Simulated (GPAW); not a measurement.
Entries from a set of simulations; values are calculated unless marked as measured.

### A Ge chain with one bond drawn out: a series of junctions

The cell holds 10 atoms: 10 Ge. Its edges and angles: a = 9.000 Å, b = 9.000 Å, c = 23.700 Å, α = 90.0°, β = 90.0°, γ = 90.0°. Regions: left lead, 5 atoms (5 Ge); right lead, 5 atoms (5 Ge). Vacuum lies along a and b. The structure is stacked along c, and the current runs across the ab planes.

| Item | Value |
| --- | --- |
| method | GPAW LCAO, PAW setups; Landauer transmission from Green's functions with principal layers (ASE), zero bias |
| program | GPAW 26.7.0 |
| settings of one run | stretch 0.2 Å, DZP basis, PBE, grid spacing 0.2 Å, smearing width 0.1 eV, energies (-2, 2, 0.05) eV, broadening 0.0001 eV, 16 k-points along the leads, period 7.05 Å, temperature 300 K, bias (0.1, 0.2, 0.5, 1, 1.5, 2) V |
| cost | 9 runs, 7.5 min in all on 1 thread of AMD EPYC 7R43, shared host (the runs of this entry) |
| notes | The geometry was built from estimated bond lengths and not relaxed, so the numbers describe this model structure. The currents use the zero-bias T(E) throughout, which holds only while the bias is small against the distance to the nearest feature. Atomic orbitals end short of the vacuum, so tunnelling across a wide gap comes out too low. |
| conductance, first and last member | 2.90 and 0.00809 G₀ |
| largest and smallest | 2.90 and 0.00809 G₀ |

As the extra bond length goes from 0.2 to 3.2 Å, the conductance goes from 2.90 to 0.00809 G₀. The conductance falls at every step of the series.

[Hosts, paths, dates, database ids (printed as entryN), source tags and the programs' standing remarks are cut or masked in the printed files.]
